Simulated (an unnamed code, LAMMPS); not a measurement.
# A vacancy of Zn at several sites of amorphous Cd20Zn18S38 (76 atoms), part 2 of 3

At which site of amorphous Cd20Zn18S38 (76 atoms) does a vacancy of Zn cost least, and what about the site decides it?

unnamed code; Kohn-Sham DFT, PBE, PAW (set soft_2), plane waves.

The cell: 20 Cd, 18 Zn and 38 S. The quench rate of 5 K/ps is many orders above laboratory rates. The network of bonds at the start is that of the classical potential that made the cell. Only the Γ point is sampled, in a cell whose shortest periodic width is 12 Å.

So far. Step 2 (Single point at the start): The r.m.s. force at the start is 0.59 eV/Å. Step 3 (Relaxation): The relaxation converged after 13 steps, 8.86 eV below its start, with a largest force component of 0.026 eV/Å.

**5. Vacancy of Zn, site Zn32**

The site has 3 bonded neighbours (S3) at 2.36 Å on average, by cutoffs that count no bonds between two metal atoms or like ions. The change is made in the relaxed cell and the atoms are relaxed again.

input.yaml reads:

```yaml
crystal:
  lattice:
    - [12.0635, 0.0, 0.0]
    - [0.0, 12.0635, 0.0]
    - [0.0, 0.0, 12.0635]
  atoms:
    [... atom lines 1 to 28 left out ...]
    - { symbol: Zn, position: [0.87084, 0.42038, 0.51771] }
    - { symbol: Zn, position: [0.42087, 0.59117, 0.20056] }
    - { symbol: Zn, position: [0.71251, 0.63007, 0.1466] }
    - { symbol: Zn, position: [0.72244, 0.63955, 0.8032] }
    - { symbol: Zn, position: [0.24965, 0.84954, 0.14066] }
    - { symbol: Zn, position: [0.07018, 0.09325, 0.04577] }
    - { symbol: Zn, position: [0.22349, 0.86056, 0.78496] }
    [... atom lines 36 to 75 left out ...]
kpoints:
  mp_grid: { grid: [1, 1, 1] }
hamiltonian:
  xc: pbe
scf:
  occupations: { method: gaussian, width: 0.05 }
output:
  forces: true
  eigenvalues: true
relax:
  f_tol: 0.05
  max_steps: 90
```

Run with:

```bash
> dft run input.yaml --threads 4 --pin off --max-ram 8192MiB --backend cpu --events-out ev --progress --plain --runs-dir out
```

Numbers of over 12 decimals in the logs are rounded to 6 here.

Log:

```text
[...]
Crystal: 75 atoms, lattice volume = 1755.577 Å³
Basis set: ecut = 420 eV, 34457 PW (Γ), exchange–correlation on 162×162×162 points (8 copies of the dense FFT grid, shifted against one another)
Bands: 500, of which v1, the nominal top of the filled ones, is band 416 counted from 1 (415 counted from 0)
Symmetry: 1 space group operations
[...]
k-points: 1
[...]
SCF iter   1: F=—  HF=-255829.403398 eV  |F-HF|=—  |Δ(HF+E_count)|=         —  Δρ=4.10e-3  dr2=1.04e0  ethr=1.77e-3  ⟨swp⟩=6.0  Hψ=2026  notcnv=0  defer=18
[...]
SCF iter  10: F=-255829.298761 eV  HF=-255829.298789 eV  |F-HF|=2.86e-5  |Δ(HF+E_count)|=   1.42e-5  Δρ=2.72e-5  dr2=3.22e-5  ethr=7.51e-9  ⟨swp⟩=10.0  Hψ=2082  notcnv=0
SCF 1 converged in 10 iterations: F = -255829.298761 eV  dr2 = 3.22e-5
[...]
relax step   1: F+E_penalty+E_count = -255829.29876078 eV  Δ(F+E_penalty+E_count) = +0.000e0 eV  max|allowed force component| = 7.796e-1 eV/Å  Δτ_max = 0.0000 Å  (10 SCF iters, dr2 threshold 6.25e-5 eV, accepted)
[...]
relax step   2: F+E_penalty+E_count = -255830.00099812 eV  Δ(F+E_penalty+E_count) = -7.022e-1 eV  max|allowed force component| = 4.500e-1 eV/Å  Δτ_max = 0.1859 Å  (13 SCF iters, dr2 threshold 3.80e-5 eV, accepted)
[...]
relax step   3: F+E_penalty+E_count = -255830.39837330 eV  Δ(F+E_penalty+E_count) = -3.974e-1 eV  max|allowed force component| = 4.104e-1 eV/Å  Δτ_max = 0.2000 Å  (12 SCF iters, dr2 threshold 1.27e-5 eV, accepted)
relax step   4: F+E_penalty+E_count = -255830.70654755 eV  Δ(F+E_penalty+E_count) = -3.082e-1 eV  max|allowed force component| = 3.733e-1 eV/Å  Δτ_max = 0.1952 Å  (7 SCF iters, dr2 threshold 5.61e-5 eV, accepted)
relax step   5: F+E_penalty+E_count = -255830.86985574 eV  Δ(F+E_penalty+E_count) = -1.633e-1 eV  max|allowed force component| = 3.071e-1 eV/Å  Δτ_max = 0.1933 Å  (6 SCF iters, dr2 threshold 1.00e-4 eV, accepted)
relax step   6: F+E_penalty+E_count = -255831.01377189 eV  Δ(F+E_penalty+E_count) = -1.439e-1 eV  max|allowed force component| = 8.468e-2 eV/Å  Δτ_max = 0.2000 Å  (6 SCF iters, dr2 threshold 6.38e-5 eV, accepted)
relax step   7: F+E_penalty+E_count = -255831.03882764 eV  Δ(F+E_penalty+E_count) = -2.506e-2 eV  max|allowed force component| = 9.175e-2 eV/Å  Δτ_max = 0.1317 Å  (10 SCF iters, accepted)
relax step   8: F+E_penalty+E_count = -255831.05608959 eV  Δ(F+E_penalty+E_count) = -1.726e-2 eV  max|allowed force component| = 6.982e-2 eV/Å  Δτ_max = 0.0627 Å  (9 SCF iters, accepted)
relax step   9: F+E_penalty+E_count = -255831.06828783 eV  Δ(F+E_penalty+E_count) = -1.220e-2 eV  max|allowed force component| = 4.850e-2 eV/Å  Δτ_max = 0.0574 Å  (6 SCF iters, dr2 threshold 2.82e-6 eV, accepted)
relax step  10: F+E_penalty+E_count = -255831.06828830 eV  Δ(F+E_penalty+E_count) = -4.761e-7 eV  max|allowed force component| = 4.848e-2 eV/Å  Δτ_max = 0.0000 Å  (4 SCF iters, accepted)
relax step  11: F+E_penalty+E_count = -255831.07808141 eV  Δ(F+E_penalty+E_count) = -9.793e-3 eV  max|allowed force component| = 2.516e-1 eV/Å  Δτ_max = 0.1719 Å  (10 SCF iters, accepted)
relax step  12: F+E_penalty+E_count = -255831.10504371 eV  Δ(F+E_penalty+E_count) = -2.696e-2 eV  max|allowed force component| = 1.546e-1 eV/Å  Δτ_max = 0.0323 Å  (5 SCF iters, dr2 threshold 6.33e-5 eV, accepted)
relax step  13: F+E_penalty+E_count = -255831.17794573 eV  Δ(F+E_penalty+E_count) = -7.290e-2 eV  max|allowed force component| = 1.218e-1 eV/Å  Δτ_max = 0.2000 Å  (7 SCF iters, dr2 threshold 9.01e-6 eV, accepted)
relax step  14: F+E_penalty+E_count = -255831.20932698 eV  Δ(F+E_penalty+E_count) = -3.138e-2 eV  max|allowed force component| = 3.586e-1 eV/Å  Δτ_max = 0.1947 Å  (7 SCF iters, dr2 threshold 5.60e-6 eV, accepted)
relax step  15: F+E_penalty+E_count = -255831.26898853 eV  Δ(F+E_penalty+E_count) = -5.966e-2 eV  max|allowed force component| = 1.721e-1 eV/Å  Δτ_max = 0.2000 Å  (6 SCF iters, dr2 threshold 7.99e-5 eV, accepted)
relax step  16: F+E_penalty+E_count = -255831.28271942 eV  Δ(F+E_penalty+E_count) = -1.373e-2 eV  max|allowed force component| = 1.713e-1 eV/Å  Δτ_max = 0.1815 Å  (7 SCF iters, dr2 threshold 6.83e-6 eV, accepted)
relax step  17: F+E_penalty+E_count = -255831.32629846 eV  Δ(F+E_penalty+E_count) = -4.358e-2 eV  max|allowed force component| = 1.028e-1 eV/Å  Δτ_max = 0.0674 Å  (6 SCF iters, dr2 threshold 6.76e-6 eV, accepted)
relax step  18: F+E_penalty+E_count = -255831.36188553 eV  Δ(F+E_penalty+E_count) = -3.559e-2 eV  max|allowed force component| = 7.901e-2 eV/Å  Δτ_max = 0.2000 Å  (7 SCF iters, dr2 threshold 3.81e-6 eV, accepted)
relax step  19: F+E_penalty+E_count = -255831.38391778 eV  Δ(F+E_penalty+E_count) = -2.203e-2 eV  max|allowed force component| = 8.244e-2 eV/Å  Δτ_max = 0.1957 Å  (10 SCF iters, accepted)
relax step  20: F+E_penalty+E_count = -255831.39361318 eV  Δ(F+E_penalty+E_count) = -9.695e-3 eV  max|allowed force component| = 5.631e-2 eV/Å  Δτ_max = 0.1224 Å  (7 SCF iters, dr2 threshold 4.02e-6 eV, accepted)
relax step  21: F+E_penalty+E_count = -255831.38102955 eV  Δ(F+E_penalty+E_count) = +1.258e-2 eV  max|allowed force component| = 2.449e-1 eV/Å  Δτ_max = 0.1189 Å  (10 SCF iters, rejected (line search))
relax step  22: F+E_penalty+E_count = -255831.40179232 eV  Δ(F+E_penalty+E_count) = -8.179e-3 eV  max|allowed force component| = 6.326e-2 eV/Å  Δτ_max = 0.0571 Å  (9 SCF iters, accepted)
relax step  23: F+E_penalty+E_count = -255831.40181384 eV  Δ(F+E_penalty+E_count) = -2.152e-5 eV  max|allowed force component| = 9.530e-2 eV/Å  Δτ_max = 0.0605 Å  (9 SCF iters, accepted)
relax step  24: F+E_penalty+E_count = -255831.40226848 eV  Δ(F+E_penalty+E_count) = -4.546e-4 eV  max|allowed force component| = 8.170e-2 eV/Å  Δτ_max = 0.1500 Å  (6 SCF iters, dr2 threshold 9.08e-6 eV, accepted)
relax step  25: F+E_penalty+E_count = -255831.40775240 eV  Δ(F+E_penalty+E_count) = -5.484e-3 eV  max|allowed force component| = 2.173e-2 eV/Å  Δτ_max = 0.0629 Å  (6 SCF iters, dr2 threshold 4.91e-6 eV, accepted)
[...]
relax step  26: F+E_penalty+E_count = -255831.40775280 eV  Δ(F+E_penalty+E_count) = -4.030e-7 eV  max|allowed force component| = 2.176e-2 eV/Å  Δτ_max = 0.0000 Å  (4 SCF iters, accepted)
SCF converged after 4 iterations
Free energy (F): -255831.407753 eV
[...]
Internal energy: -255831.407753 eV  (E = F + TS)
E sigma→0 (E₀):  -255831.407753 eV
Fermi energy:    6.583275 eV
[...]
--- Forces (eV/Å), atoms counted from 1 ---
  atom   1  Cd     0.00181454    -0.00141377     0.00141177
  atom   2  Cd     0.00063026     0.00194454    -0.00619552
  atom   3  Cd     0.00181234    -0.00419941     0.00010379
  atom   4  Cd     0.01299110     0.00355978    -0.00236829
  atom   5  Cd    -0.00838976     0.00594772    -0.01230481
  atom   6  Cd    -0.00278639     0.00242891     0.01261828
  atom   7  Cd    -0.00008006     0.00136798    -0.00190438
  atom   8  Cd     0.00081883    -0.00083104     0.00139819
  atom   9  Cd    -0.00169485     0.00292269    -0.01138112
  atom  10  Cd     0.00163318     0.00084416    -0.00677801
  atom  11  Cd    -0.01412968     0.00920594    -0.00411071
  atom  12  Cd     0.00568441     0.00991161    -0.00915975
  atom  13  Cd     0.00661374    -0.00340603     0.00625716
  atom  14  Cd     0.00634572    -0.00069524     0.00286263
[...]
atom  74  S      0.01403335    -0.01586548    -0.00168523
  atom  75  S      0.00537517     0.00208794     0.00110219
  max |Σ_I F_I| component: 2.42e-5 eV/Å
--- Band table (eV) ---
[...]
--- Relaxed structure (26 steps of the walk, 25 accepted, 0 SCFs on fresh bases) ---
  F+E_penalty+E_count = -255831.40775280 eV   max|allowed force component| = 2.176e-2 eV/Å
  atoms:
    - { symbol: Cd, position: [0.513050, 0.063240, 0.760940] }
    - { symbol: Cd, position: [0.285514, 0.304830, 0.156057] }
    - { symbol: Cd, position: [0.959443, 0.763663, 0.015041] }
    - { symbol: Cd, position: [0.064624, 0.893547, 0.474600] }
[...]
- { symbol: S, position: [0.799744, 0.172413, 0.333579] }
```

Wall time 12 min (4 threads of Arm Neoverse V2, shared host); peak memory 2.6 GiB; 48 min of CPU time.

The relaxation converged after 26 steps, 2.11 eV below its start, with a largest force component of 0.022 eV/Å.

The surroundings of the place of the removed atom, after relaxation: 15 atoms, nearest first, with positions taken from that point. Atoms keep their numbers of the cell before the removal, where the removed atom was number 32.

```
atom      x      y      z  distance (Å)  bonds
 S63  -1.88  -1.59   0.39          2.50      4
 S43   0.43   1.14  -2.24          2.55      3
 S41   1.81   0.30   1.93          2.67      4
 S48  -1.65   2.34   0.80          2.97      4
Zn24  -2.47   0.38   1.69          3.02      4
Zn30  -1.45   2.30  -1.53          3.12      4
Cd15   0.69   2.67   1.58          3.18      4
 Cd7   1.89  -2.20  -2.06          3.56      3
Zn27  -1.60  -2.05   2.69          3.74      4
 Cd2  -3.21  -1.02  -1.96          3.90      4
 S76   2.99  -2.62   0.18          3.98      4
Zn23   2.44  -2.12   2.42          4.04      4
Zn28   0.74   0.60   3.95          4.06      3
Zn31   1.95   2.92  -2.21          4.15      4
 S51  -1.53   0.45   3.87          4.19      4
```

The column of bonds counts only the pairs S-S within 2.37 Å, S-Cd within 2.98 Å, S-Zn within 3.02 Å; other neighbours, such as metal atoms beside each other in a compound, aren't counted, and periodic images can show an atom twice.

The largest move is 0.96 Å, by Zn23.

**6. Vacancy of Zn, site Zn36**

The site has 4 bonded neighbours (S4) at 2.48 Å on average. 

Input and log are left out; they have the form of those shown for this kind of step.

Run time: 8.9 min. Hardware: 4 threads of Arm Neoverse V2, shared host; peak memory 2.6 GiB.

The relaxation converged after 18 steps, 1.21 eV below its start, with a largest force component of 0.026 eV/Å.

The surroundings of the place of the removed atom, after relaxation: 10 atoms, nearest first, with positions taken from that point. Atoms keep their numbers of the cell before the removal, where the removed atom was number 36.

| atom | x | y | z | distance (Å) | bonds |
| --- | --- | --- | --- | --- | --- |
| Cd6 | -0.70 | 1.88 | -0.98 | 2.23 | 3 |
| S65 | 0.50 | -1.68 | -1.57 | 2.36 | 3 |
| S57 | -0.70 | -0.73 | 2.32 | 2.53 | 3 |
| S52 | 2.51 | 0.96 | 1.22 | 2.96 | 3 |
| S70 | -2.18 | 0.20 | -2.00 | 2.96 | 3 |
| Cd20 | -0.03 | -3.12 | 2.01 | 3.72 | 4 |
| Cd13 | -1.65 | -3.06 | -1.32 | 3.72 | 4 |
| S62 | -1.72 | 3.18 | 1.00 | 3.75 | 4 |
| S42 | 1.26 | 3.42 | -1.13 | 3.81 | 4 |
| Zn26 | 2.37 | -2.88 | -1.02 | 3.87 | 4 |

The column of bonds counts only the pairs S-S within 2.37 Å, S-Cd within 2.98 Å, S-Zn within 2.83 Å; other neighbours, such as metal atoms beside each other in a compound, aren't counted, and periodic images can show an atom twice.

The largest move is 1.94 Å, by Cd6.

**7. Vacancy of Zn, site Zn23**

The site has 4 bonded neighbours (S4) at 2.39 Å on average. 

Input and log are left out; they have the form of those shown for this kind of step.

The job ended after 15 min (4 threads of Arm Neoverse V2, shared host; peak memory 2.6 GiB; 60 min of CPU time).

The relaxation converged after 32 steps, 2.32 eV below its start, with a largest force component of 0.047 eV/Å.

**8. Vacancy of Zn, site Zn30**

The site has 4 bonded neighbours (S4) at 2.34 Å on average. 

input.yaml, the sections that differ from step 5:

```yaml
crystal:
  lattice:
    - [12.0635, 0.0, 0.0]
    - [0.0, 12.0635, 0.0]
    - [0.0, 0.0, 12.0635]
  atoms:
    [... atom lines 1 to 26 left out ...]
    - { symbol: Zn, position: [0.41616, 0.22726, 0.5501] }
    - { symbol: Zn, position: [0.59458, 0.38674, 0.64567] }
    - { symbol: Zn, position: [0.87084, 0.42038, 0.51771] }
    - { symbol: Zn, position: [0.71251, 0.63007, 0.1466] }
    - { symbol: Zn, position: [0.55192, 0.38942, 0.31871] }
    - { symbol: Zn, position: [0.72244, 0.63955, 0.8032] }
    - { symbol: Zn, position: [0.24965, 0.84954, 0.14066] }
    [... atom lines 34 to 75 left out ...]
# kpoints, hamiltonian, scf, output, relax: as in step 5
```

Log:

```text
[...]
Crystal: 75 atoms, lattice volume = 1755.577 Å³
Basis set: ecut = 420 eV, 34457 PW (Γ), exchange–correlation on 162×162×162 points (8 copies of the dense FFT grid, shifted against one another)
Bands: 500, of which v1, the nominal top of the filled ones, is band 416 counted from 1 (415 counted from 0)
Symmetry: 1 space group operations
[...]
k-points: 1
[...]
SCF iter   1: F=—  HF=-255828.281150 eV  |F-HF|=—  |Δ(HF+E_count)|=         —  Δρ=4.77e-3  dr2=1.81e0  ethr=1.77e-3  ⟨swp⟩=6.0  Hψ=2024  notcnv=0  defer=19
[...]
SCF iter  12: F=—  HF=-255828.132214 eV  |F-HF|=—  |Δ(HF+E_count)|=   1.65e-5  Δρ=4.44e-5  dr2=8.54e-5  ethr=1.97e-8  ⟨swp⟩=2.0  Hψ=622  notcnv=0  defer=77
SCF iter  13: F=-255828.132175 eV  HF=-255828.132203 eV  |F-HF|=2.86e-5  |Δ(HF+E_count)|=   1.07e-5  Δρ=2.59e-5  dr2=3.16e-5  ethr=7.51e-9  ⟨swp⟩=10.0  Hψ=2159  notcnv=0
SCF 1 converged in 13 iterations: F = -255828.132175 eV  dr2 = 3.16e-5
[...]
relax step   1: F+E_penalty+E_count = -255828.13217471 eV  Δ(F+E_penalty+E_count) = +0.000e0 eV  max|allowed force component| = 4.901e-1 eV/Å  Δτ_max = 0.0000 Å  (13 SCF iters, dr2 threshold 6.25e-5 eV, accepted)
[...]
relax step   2: F+E_penalty+E_count = -255828.57204218 eV  Δ(F+E_penalty+E_count) = -4.399e-1 eV  max|allowed force component| = 3.489e-1 eV/Å  Δτ_max = 0.1926 Å  (12 SCF iters, dr2 threshold 1.50e-5 eV, accepted)
[...]
relax step   3: F+E_penalty+E_count = -255828.83453149 eV  Δ(F+E_penalty+E_count) = -2.625e-1 eV  max|allowed force component| = 2.056e-1 eV/Å  Δτ_max = 0.1946 Å  (13 SCF iters, dr2 threshold 7.61e-6 eV, accepted)
relax step   4: F+E_penalty+E_count = -255829.10941175 eV  Δ(F+E_penalty+E_count) = -2.749e-1 eV  max|allowed force component| = 2.261e-1 eV/Å  Δτ_max = 0.2000 Å  (11 SCF iters, dr2 threshold 1.47e-5 eV, accepted)
relax step   5: F+E_penalty+E_count = -255829.39543299 eV  Δ(F+E_penalty+E_count) = -2.860e-1 eV  max|allowed force component| = 1.989e-1 eV/Å  Δτ_max = 0.1953 Å  (7 SCF iters, dr2 threshold 1.78e-5 eV, accepted)
relax step   6: F+E_penalty+E_count = -255829.53865429 eV  Δ(F+E_penalty+E_count) = -1.432e-1 eV  max|allowed force component| = 2.585e-1 eV/Å  Δτ_max = 0.1997 Å  (7 SCF iters, dr2 threshold 3.06e-5 eV, accepted)
relax step   7: F+E_penalty+E_count = -255829.65980713 eV  Δ(F+E_penalty+E_count) = -1.212e-1 eV  max|allowed force component| = 1.058e-1 eV/Å  Δτ_max = 0.2000 Å  (6 SCF iters, dr2 threshold 5.17e-5 eV, accepted)
relax step   8: F+E_penalty+E_count = -255829.71783636 eV  Δ(F+E_penalty+E_count) = -5.803e-2 eV  max|allowed force component| = 1.356e-1 eV/Å  Δτ_max = 0.1946 Å  (10 SCF iters, accepted)
relax step   9: F+E_penalty+E_count = -255829.77276883 eV  Δ(F+E_penalty+E_count) = -5.493e-2 eV  max|allowed force component| = 1.136e-1 eV/Å  Δτ_max = 0.2000 Å  (8 SCF iters, dr2 threshold 3.08e-6 eV, accepted)
relax step  10: F+E_penalty+E_count = -255829.79991356 eV  Δ(F+E_penalty+E_count) = -2.714e-2 eV  max|allowed force component| = 9.650e-2 eV/Å  Δτ_max = 0.1993 Å  (7 SCF iters, dr2 threshold 9.07e-6 eV, accepted)
relax step  11: F+E_penalty+E_count = -255829.83246128 eV  Δ(F+E_penalty+E_count) = -3.255e-2 eV  max|allowed force component| = 5.650e-2 eV/Å  Δτ_max = 0.2000 Å  (7 SCF iters, dr2 threshold 6.54e-6 eV, accepted)
[...]
relax step  12: F+E_penalty+E_count = -255829.84247476 eV  Δ(F+E_penalty+E_count) = -1.001e-2 eV  max|allowed force component| = 4.616e-2 eV/Å  Δτ_max = 0.0800 Å  (8 SCF iters, accepted)
SCF converged after 8 iterations
Free energy (F): -255829.842475 eV
[...]
Internal energy: -255829.842475 eV  (E = F + TS)
E sigma→0 (E₀):  -255829.842475 eV
Fermi energy:    6.690112 eV
[...]
Σ components = -255829.842475   (vs F -255829.842475, Δ=0.00e0)
--- Forces (eV/Å), atoms counted from 1 ---
  atom   1  Cd     0.00484266    -0.00442037     0.00349977
  atom   2  Cd    -0.00301774    -0.00358126    -0.01391562
  atom   3  Cd    -0.00301257     0.00381051    -0.00204179
  atom   4  Cd    -0.02265675    -0.00380781     0.01093433
[...]
atom  75  S     -0.00345717    -0.01289084     0.00993637
  max |Σ_I F_I| component: 3.63e-5 eV/Å
--- Band table (eV) ---
[...]
--- Relaxed structure (12 steps of the walk, 12 accepted, 0 SCFs on fresh bases) ---
  F+E_penalty+E_count = -255829.84247476 eV   max|allowed force component| = 4.616e-2 eV/Å
  atoms:
    - { symbol: Cd, position: [0.546351, 0.045913, 0.761885] }
    - { symbol: Cd, position: [0.269184, 0.335174, 0.121407] }
    - { symbol: Cd, position: [0.962565, 0.765050, 0.012167] }
    - { symbol: Cd, position: [0.093795, 0.889656, 0.478205] }
[...]
- { symbol: S, position: [0.793482, 0.161784, 0.329949] }
```

It took 6.1 min on 4 threads; peak memory 2.6 GiB; 24 min of CPU time.

The relaxation converged after 12 steps, 1.71 eV below its start, with a largest force component of 0.046 eV/Å.

The surroundings of the place of the removed atom, after relaxation: 14 atoms, nearest first, with positions taken from that point. Atoms keep their numbers of the cell before the removal, where the removed atom was number 30.

```csv
atom,x,y,z,distance (Å),bonds
S50,-1.90,-0.70,-0.38,2.06,3
S48,0.11,-0.15,2.19,2.20,4
S64,0.02,2.22,-0.46,2.27,3
Zn32,1.39,-2.07,1.38,2.84,4
S43,2.35,-1.74,-0.69,3.01,4
Zn21,0.72,2.15,-2.67,3.50,4
S54,0.04,0.10,-3.60,3.60,4
Cd8,-1.21,2.00,2.76,3.61,4
Cd20,-2.35,-0.05,-2.78,3.64,4
Zn31,3.57,0.36,-0.69,3.65,4
Cd2,-1.83,-3.09,-0.96,3.72,3
Zn37,1.40,-1.79,-3.02,3.78,4
Zn34,-2.02,3.16,-0.85,3.84,4
Zn24,-1.08,-1.75,3.35,3.93,4
```

The column of bonds counts only the pairs S-S within 2.37 Å, S-Cd within 3.02 Å, S-Zn within 3.02 Å; other neighbours, such as metal atoms beside each other in a compound, aren't counted, and periodic images can show an atom twice.

The largest move is 1.12 Å, by Cd5.

(Continued in part 3 of 3.)

[Logs are printed without paths, hosts, clocks, repeated set-up lines and the standing remarks that a program may print on its own settings, such as how far it seeks lower states.]

[Hosts, paths, dates, database ids (printed as entryN), source tags and the programs' standing remarks are cut or masked in the printed files.]
